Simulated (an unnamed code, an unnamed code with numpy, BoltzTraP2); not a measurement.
# LuAlP2 (invented, CuAu-ordered zincblende type): deformation potentials from strained cells

Aim: how do the band edges of LuAlP2 (invented, CuAu-ordered zincblende type) move and split under small strains? The cell was relaxed beforehand at this level; its volume lies 14.5 % under that of the starting entry.

Main program and level: unnamed code; DFT PBEsol, scalar-relativistic, plane waves, PAW.

Report form: the programs' logs are mostly left out.

## Step 1: The starting structure

The structure is tetragonal, space group P-4m2 (No. 115). The conventional cell has a = 4.022 Å, b = 4.022 Å, c = 5.988 Å, α = 90.00°, β = 90.00°, γ = 90.00°. Al has 4 P at 2.40 Å nearest. Nearest to Lu lie 4 P at 2.62 Å. Nearest to P lie 2 Al at 2.40 Å and 2 Lu at 2.62 Å. Farther neighbours are not listed.

## Step 2: Tighter thresholds

The runs that follow take small differences, which need a base closer to rest than an ordinary relaxation gives.

input.yaml

```yaml
crystal:
  lattice:
    - [4.0221085405, 0.0, 0.0]
    - [0.0, 4.0221085405, 0.0]
    - [0.0, 0.0, 5.9884177618]
  atoms:
    - { symbol: Al, position: [0.0, 0.0, 0.0] }
    - { symbol: Lu, position: [0.5, 0.5, 0.5] }
    - { symbol: P, position: [0.0, 0.5, 0.2197314286] }
    - { symbol: P, position: [0.5, 0.0, 0.7802685714] }
kpoints:
  mp_grid: { grid: [8, 8, 6] }
hamiltonian:
  xc: pbesol
scf:
  occupations: { method: fixed }
output:
  forces: true
  stress: true
  eigenvalues: true
  write_density: true
  write_potential: true
  elf: true
  volumetric_format: npy
relax:
  adjacent_minimum: "off"
  f_tol: 0.001
  max_steps: 60
  cell: { stress_tol: 0.01 }
```

Launch:

```sh
$ dft run input.yaml --threads 2 --pin off --max-ram 5120MiB --backend cpu --events-out ev --progress --plain --runs-dir out
```

It took 11 s on 2 threads of Intel Xeon Platinum 8488C (Sapphire Rapids), shared host; peak memory 0.49 GiB.

Little changed from the start: no atom moved by 0.005 Å and no cell edge by 0.1 %.

This step gave:

| Property | Result |
| --- | --- |
| free energy | -16618.7629 eV |
| pressure | -2.26e-4 GPa |
| energy per atom | -4154.6907 eV |
| volume per atom | 24.22 Å³ |
| VBM k | 0, 0, -0.5 |
| CBM k | -0.5, -0.5, 0 |
| gap on the ground-state mesh | 0.8359 eV |
| direct gap on the ground-state mesh | 1.005 eV |

## Step 3: Effective masses

The curvature is taken from levels at small steps around each extremum, in 13 directions and at two step lengths.

input.yaml, the sections that differ from step 2:

```yaml
scf:
  occupations: { method: gaussian, width: 0.01 }
  n_extra_bands: 10
output:
  eigenvalues: true
  eigenstates:
    kpoints:
      - [-0.5, -0.5, 0.0]
      - [-0.494878892, -0.5, 0.0]
      - [-0.5, -0.494878892, 0.0]
      - [-0.5, -0.5, 0.00762469]
      - [-0.49637883, -0.49637883, 0.0]
      - [-0.49637883, -0.50362117, 0.0]
      - [-0.49637883, -0.5, 0.00539147]
      - [-0.49637883, -0.5, -0.00539147]
      [... 204 more points cut here ...]
checkpoint:
  read: start.run
  write: ck
  compress: false
  write_wavefunctions: false
  write_every: 100000
# crystal, kpoints, hamiltonian: as in step 2
# relax: removed
```

Elapsed: 17 s, on 2 threads; peak memory 0.59 GiB.

Numbers from this step:

- free energy: -16618.7630 eV
- gap: 0.8359 eV
- least direct gap at the extrema: 1.005 eV

Principal masses from central differences at 0.008 and 0.03 1/Å; none where several bands meet, where no mass tensor could be fitted or where the gap at the point is too small for a parabola. Band extrema:

```
      band  point    k1    k2    k3  valleys in the zone  degeneracy  E - E_VBM (eV)  direct gap there (eV)  m1 (m_e)  m2 (m_e)  m3 (m_e)  DOS mass of one valley (m_e)  conductivity mass (m_e)  non-parabolicity (1/eV)
conduction      M  -0.5  -0.5     0                    1           1          0.8359                  1.005     0.227     0.727     0.727                         0.493                     0.42                        -
conduction      Γ     0     0     0                    1           1           1.137                  1.703         -         -         -                             -                        -                        -
   valence      Z     0     0  -0.5                    1           2               0                   2.25         -         -         -                             -                        -                        -
   valence      M  -0.5  -0.5     0                    1           1         -0.1691                  1.005     0.395      5.22      5.22                          2.21                     1.03                        -
```

The refined gap is 0.836 eV, within a few meV of the value on the ground-state mesh. Spin–orbit coupling is left out, and with these heavy atoms it can move the edges and change the masses.

## Step 4: Strained cell: uniform, +0.5 %

Uniform scaling of the cell gives the volume potentials and the stiffness against it.

The cell differs from the one that the last finished run ended in (a 4.022 → 4.042 Å, b 4.022 → 4.042 Å, c 5.988 → 6.018 Å).

input.yaml

```yaml
crystal:
  lattice:
    - [4.0422190832, 0.0, 0.0]
    - [0.0, 4.0422190832, 0.0]
    - [0.0, 0.0, 6.0183598506]
  atoms:
    - { symbol: Al, position: [0.0, 0.0, 0.0] }
    - { symbol: Lu, position: [0.5, 0.5, 0.5] }
    - { symbol: P, position: [0.0, 0.5, 0.2197314286] }
    - { symbol: P, position: [0.5, 0.0, 0.7802685714] }
kpoints:
  mp_grid: { grid: [6, 6, 4] }
hamiltonian:
  xc: pbesol
scf:
  occupations: { method: gaussian, width: 0.01 }
  n_extra_bands: 8
output:
  forces: true
  stress: true
  eigenvalues: true
  eigenstates: { kpoints: [[0.5, 0.5, 0.0], [0.0, 0.0, 0.0], [0.0, 0.0, 0.5]] }
  write_potential: true
  volumetric_format: npy
relax:
  adjacent_minimum: "off"
  f_tol: 0.002
  max_steps: 30
```

The job ended after 9.4 s (2 threads; peak memory 0.46 GiB).

No atom moved by 0.005 Å in the relaxation.

From the run's Fermi level; bands 1 to 19 are filled. Levels at the listed points:

```
 k1   k2   k3  band 17 (eV)  band 18 (eV)  band 19 (eV)  band 20 (eV)  band 21 (eV)  band 22 (eV)
0.5  0.5    0        -2.056        -2.056       -0.6019        0.4269         1.419         1.419
  0    0    0        -1.272       -0.9766       -0.9766        0.7424        0.8308         3.083
  0    0  0.5        -2.138        -0.427        -0.427         1.845         2.453         2.666
```

The pressure is -1.03 GPa.

## Step 5: Strained cell: uniform, -0.5 %

The same strain reversed: the difference of the two runs gives the linear term.

The cell differs from the one that the last finished run ended in (a 4.042 → 4.002 Å, b 4.042 → 4.002 Å, c 6.018 → 5.958 Å).

input.yaml, as its differences from that of step 4:

```diff
@@ -2,5 +2,5 @@
   lattice:
-    - [4.0422190832, 0.0, 0.0]
-    - [0.0, 4.0422190832, 0.0]
-    - [0.0, 0.0, 6.0183598506]
+    - [4.0019979978, 0.0, 0.0]
+    - [0.0, 4.0019979978, 0.0]
+    - [0.0, 0.0, 5.958475673]
   atoms:
```

It took 11 s on 2 threads; peak memory 0.46 GiB; 20 s of CPU time.

Hardly anything moved in the relaxation; the energy changed by under 0.2 meV an atom.

From the run's Fermi level; bands 1 to 19 are filled. Levels at the listed points:

```
 k1   k2   k3  band 17 (eV)  band 18 (eV)  band 19 (eV)  band 20 (eV)  band 21 (eV)  band 22 (eV)
0.5  0.5    0        -2.102        -2.102       -0.5707        0.4073         1.422         1.422
  0    0    0        -1.295        -0.991        -0.991        0.6937        0.8894         3.206
  0    0  0.5        -2.194       -0.4074       -0.4074         1.817         2.453         2.715
```

The pressure is 1.11 GPa.

## Step 6: Strained cell: along x, +0.5 %

A stretch along x gives the potentials and stresses for that axis.

The cell differs from the one that the last finished run ended in (a 4.002 → 4.042 Å, b 4.002 → 4.022 Å, c 5.958 → 5.988 Å).

input.yaml, as its differences from that of step 5:

```diff
@@ -2,5 +2,5 @@
   lattice:
-    - [4.0019979978, 0.0, 0.0]
-    - [0.0, 4.0019979978, 0.0]
-    - [0.0, 0.0, 5.958475673]
+    - [4.0422190832, 0.0, 0.0]
+    - [0.0, 4.0221085405, 0.0]
+    - [0.0, 0.0, 5.9884177618]
   atoms:
```

It took 18 s on 2 threads; peak memory 0.49 GiB; 34 s of CPU time.

No atom moved by 0.005 Å in the relaxation.

From the run's Fermi level; bands 1 to 19 are filled. Levels at the listed points:

```
 k1   k2   k3  band 17 (eV)  band 18 (eV)  band 19 (eV)  band 20 (eV)  band 21 (eV)  band 22 (eV)
0.5  0.5    0        -2.077        -2.077        -0.599        0.4192         1.404         1.413
  0    0    0        -1.285        -1.014       -0.9764        0.7081        0.8421         3.109
  0    0  0.5        -2.152       -0.4533       -0.4192         1.826         2.461         2.671
```

## Step 7: Strained cell: along x, -0.5 %

The opposite sign, so that central differences cancel the even orders.

The cell differs from the one that the last finished run ended in (a 4.042 → 4.002 Å).

input.yaml, as its differences from that of step 6:

```diff
@@ -2,3 +2,3 @@
   lattice:
-    - [4.0422190832, 0.0, 0.0]
+    - [4.0019979978, 0.0, 0.0]
     - [0.0, 4.0221085405, 0.0]
```

Run time: 21 s. Hardware: 2 threads; peak memory 0.48 GiB.

Hardly anything moved in the relaxation; the energy changed by under 0.2 meV an atom.

From the run's Fermi level; bands 1 to 19 are filled. Levels at the listed points:

```
 k1   k2   k3  band 17 (eV)  band 18 (eV)  band 19 (eV)  band 20 (eV)  band 21 (eV)  band 22 (eV)
0.5  0.5    0        -2.098        -2.098       -0.5921         0.398          1.41         1.419
  0    0    0        -1.299        -1.009       -0.9701        0.7056        0.8663         3.161
  0    0  0.5        -2.149       -0.4334        -0.398         1.818         2.429         2.686
```

## Step 8: Strained cell: along z, +0.5 %

A stretch along z gives the potentials and stresses for that axis.

The cell differs from the one that the last finished run ended in (a 4.002 → 4.022 Å, c 5.988 → 6.018 Å).

input.yaml, as its differences from that of step 7:

```diff
@@ -2,5 +2,5 @@
   lattice:
-    - [4.0019979978, 0.0, 0.0]
+    - [4.0221085405, 0.0, 0.0]
     - [0.0, 4.0221085405, 0.0]
-    - [0.0, 0.0, 5.9884177618]
+    - [0.0, 0.0, 6.0183598506]
   atoms:
```

Elapsed: 9.5 s, on 2 threads; peak memory 0.46 GiB.

From the run's Fermi level; bands 1 to 19 are filled. Levels at the listed points:

```
 k1   k2   k3  band 17 (eV)  band 18 (eV)  band 19 (eV)  band 20 (eV)  band 21 (eV)  band 22 (eV)
0.5  0.5    0        -2.076        -2.076       -0.5952        0.4064         1.425         1.425
  0    0    0        -1.286       -0.9705       -0.9705        0.7396        0.8559         3.134
  0    0  0.5        -2.135       -0.4064       -0.4064         1.837         2.421          2.68
```

## Step 9: Strained cell: along z, -0.5 %

The cell differs from the one that the last finished run ended in (c 6.018 → 5.958 Å).

input.yaml, as its differences from that of step 8:

```diff
@@ -4,3 +4,3 @@
     - [0.0, 4.0221085405, 0.0]
-    - [0.0, 0.0, 6.0183598506]
+    - [0.0, 0.0, 5.958475673]
   atoms:
```

Run time: 9.2 s. Hardware: 2 threads; peak memory 0.45 GiB; 18 s of CPU time.

From the run's Fermi level; bands 1 to 19 are filled. Levels at the listed points:

```
 k1   k2   k3  band 17 (eV)  band 18 (eV)  band 19 (eV)  band 20 (eV)  band 21 (eV)  band 22 (eV)
0.5  0.5    0        -2.081        -2.081       -0.5782        0.4284         1.416         1.416
  0    0    0        -1.281        -0.997        -0.997        0.6963        0.8646         3.154
  0    0  0.5        -2.196       -0.4285       -0.4285         1.826         2.484           2.7
```

## Step 10: Deformation potentials

Levels of different cells share no zero. Differences between bands need none; single edges are taken against the potential at the nuclei and a deep semicore band.

This step: DFT PBEsol, scalar-relativistic, plane waves, PAW (unnamed code with numpy post-processing).

This step gave:

```yaml
modulus_for_uniform_scaling_voigt: 71.3 GPa
conduction_volume_potential: 3.751 eV, from the deepest semicore band
valence_volume_potential: 2.442 eV, from the deepest semicore band
longitudinal_constants: 109.5, 109.5, 112.5 GPa, along x, y and z of the run's Cartesian frame, ions relaxed
effective_acoustic_potentials: 3.61, 4.88 eV, electrons and holes, as the scattering model takes them: the volume part, with a shear part where a uniaxial potential or b and d were obtained; below cubic symmetry the r.m.s. over the strain directions that were run, each counted once
bulk_modulus: 70.1 GPa
volume_deformation_potential_of_the_gap: 1.309 eV, dE_gap/dlnV
pressure_coefficient_of_the_gap: -35.5 meV/GPa
```

Central differences at +-0.005; hydro per unit volume strain; mean over a degenerate set; potential at the nuclei: smooth potential under a Gaussian of 0.2 Å, mean over atoms; neither reference gives absolute potentials. Deformation, by row:

```
strain        band  point  kx (Å⁻¹)  ky (Å⁻¹)  kz (Å⁻¹)  dE/d(strain), from the electrostatic potential at the nuclei (eV)  the same from the deepest semicore band (eV)  lowest branch less the mean (eV)  highest branch less the mean (eV)
 hydro  conduction      M    -0.781    -0.781         0                                                              2.505                                         3.751                                 -                                  -
 hydro  conduction      Γ         0         0         0                                                              3.475                                          4.72                                 -                                  -
 hydro     valence      Z         0         0    -0.525                                                              1.197                                         2.442                                 0                                  0
    xx  conduction      M    -0.781    -0.781         0                                                              4.211                                         4.875                                 -                                  -
    xx  conduction      Γ         0         0         0                                                              2.346                                          3.01                                 -                                  -
    xx     valence      Z         0         0    -0.525                                                              0.042                                         0.705                            -3.477                              3.477
    zz  conduction      M    -0.781    -0.781         0                                                             -0.902                                         1.513                                 -                                  -
    zz  conduction      Γ         0         0         0                                                              5.639                                         8.054                                 -                                  -
    zz     valence      Z         0         0    -0.525                                                              3.512                                         5.927                                 0                                  0
```

One per cent more volume, by uniform scaling, moves the gap of 0.84 eV by +13 meV.

## Step 11: Summary of results

| Item | Value |
| --- | --- |
| modulus for uniform scaling (Voigt) | 71.3 GPa |
| conduction volume potential | 3.751 eV, from the deepest semicore band |
| valence volume potential | 2.442 eV, from the deepest semicore band |
| longitudinal constants | 109.5, 109.5, 112.5 GPa, along x, y and z of the run's Cartesian frame, ions relaxed |
| effective acoustic potentials | 3.61, 4.88 eV, electrons and holes, as the scattering model takes them: the volume part, with a shear part where a uniaxial potential or b and d were obtained; below cubic symmetry the r.m.s. over the strain directions that were run, each counted once |
| bulk modulus | 70.1 GPa |
| volume deformation potential of the gap | 1.309 eV, dE_gap/dlnV |
| pressure coefficient of the gap | -35.5 meV/GPa |

The gap changes by 1.31 eV per unit of uniform volume strain, and by -36 meV per GPa of hydrostatic pressure. Uniform shrinking of the cell narrows the gap. Pressure strains the axes unevenly, so the pressure coefficient follows from the strain along each axis and is not the volume potential over the bulk modulus. Differences between bands need no reference. Shifts of a single edge depend on the reference, and neither one used here is absolute. Spin–orbit coupling is left out, which can shift and split bands of the heavier elements. The structure was built on a prototype and is not known to exist; its stability against other structures was not tested. Below cubic symmetry pressure strains the axes unequally, so the pressure coefficient is built from the potentials along the axes and differs from −a/B.

[Launcher and loader lines and one remark on files are left out of these logs.]

[Logs are printed without paths, hosts, clocks, repeated set-up lines and the standing remarks that a program may print on its own settings, such as how far it seeks lower states.]

[Hosts, paths, dates, database ids (printed as entryN), source tags and the programs' standing remarks are cut or masked in the printed files.]
